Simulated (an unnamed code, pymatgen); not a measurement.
## AgGeI3, a series: Au in place of Ag

Space group R3m (no. 160), a = 8.8054 Å, c = 11.5490 Å.

```csv
site,atom,x,y,z
9b,I,0.4849,0.5151,0.0699
3a,Ag,1/3,2/3,0.4345
3a,Ge,1/3,2/3,0.1939
```

A made-up structure: cell and coordinates come from a r2SCAN relaxation of a made-up starting structure.

The pattern is calculated, not measured: kinematic powder X-ray diffraction, neutral independent atoms without anomalous dispersion, Lorentz-polarisation factor of an unpolarised beam without monochromator (pymatgen; no thermal factor). In this Laue class inequivalent planes fall at the same angle; a line is named by one strong member, which may differ between radiations.

Radiation: Cu Kα (mean) X-rays, λ = 1.54184 Å; lines of intensity 1 or more. Sites are counted in the order of the table. The series: Au in place of Ag, at the fixed cell. At x = 0.3 the mixed sites hold 0.7 Ag, 0.3 Au (multiplicity 3), and the other members scale with x.

Line positions don't change along the series; relative intensities do.

```csv
2θ (°),hkl,x = 0,0.05,0.3
13.92,101,100.0,100.0,100.0
19.28,012,19.3,19.7,21.9
20.17,110,4.0,4.3,6.4
23.10,003,33.9,33.9,34.1
24.59,021,33.2,32.7,30.4
28.04,202,38.1,36.8,31.0
30.85,113,9.9,9.8,9.4
32.01,211,39.5,39.8,41.4
33.18,104,4.3,4.4,5.1
34.79,122,13.3,13.7,15.6
35.31,300,3.9,3.9,4.1
39.14,024,28.7,28.5,27.9
40.82,015,7.9,8.1,8.8
41.00,220,32.3,32.4,32.4
42.62,303,8.7,8.6,7.9
43.50,131,8.0,8.0,8.3
44.41,214,13.8,14.0,14.8
```

Among lines that reach an intensity of 2 and stay in both lists, at x = 0.3 110 rises most in proportion (4.0 to 6.4) and 202 falls most (38.1 to 31.0). Each list is scaled to its own strongest line, so a change of that line moves all others; ratios of lines are what counts.

The contrast between Ag and Au is 32 electrons for X-rays and 1.71 fm for neutrons (5.922 and 7.63 fm).

Q: Read x from I(110) = 4.72, I(202) = 35.61.

The ratio I(110)/I(202) runs 0.104 at 0, 0.118 at 0.05, 0.205 at 0.3. The sample's 0.133 interpolates to 0.104 on a logarithmic scale of the ratio; the value used was 0.1.

The same ends with neutrons of λ = 1.1545 Å (no thermal factor), 2θ from 0° to 40°, the lines of either list (24 at most); a dash means under 0.1:

```
2θ (°)  hkl  x = 0    0.3
 10.41  101  100.0  100.0
 14.41  012    3.5    3.7
 15.07  110   17.8   19.3
 17.25  003   16.6   17.1
 18.35  021    5.9    6.0
 20.91  202   34.1   31.6
 22.98  113   21.2   20.7
 23.82  211   46.6   47.4
 24.69  104    9.5   10.1
 25.87  122    2.6    3.2
 26.25  300    7.4    7.8
 29.05  024   34.7   34.8
 30.27  015   11.5   11.9
 30.40  220   42.8   43.1
 31.58  303   15.9   15.5
 32.22  131   17.6   17.7
 32.88  214   26.0   26.8
 33.80  312    0.7    0.6
 33.98  205    5.4    5.0
 34.90  006    4.5    4.4
 35.16  223   21.6   22.3
 35.74  401    1.1    1.2
 37.19  042    9.4    8.7
 37.36  125   23.0   23.3
```

Wall times in the study that this comes from, which may hold more runs than are used here (AgGeI3), all on 4 threads of AMD EPYC 9R45 (Zen 5), shared host:

| program | run | level | atoms | k-mesh | cutoff | runs | wall time |
| --- | --- | --- | --- | --- | --- | --- | --- |
| pymatgen | X-ray powder pattern | – | – | – | – | 4 | 0.72 to 0.76 s each |
| pymatgen | neutron powder pattern | – | – | – | – | 1 | 0.73 s |
| unnamed code | cell relaxation | r2SCAN | 5 | 5×5×5 | 500 eV | 1 | 63 s |

[Logs are printed without paths, hosts, clocks, repeated set-up lines and the standing remarks that a program may print on its own settings, such as how far it seeks lower states.]

[A formula made up here can match a known compound.]
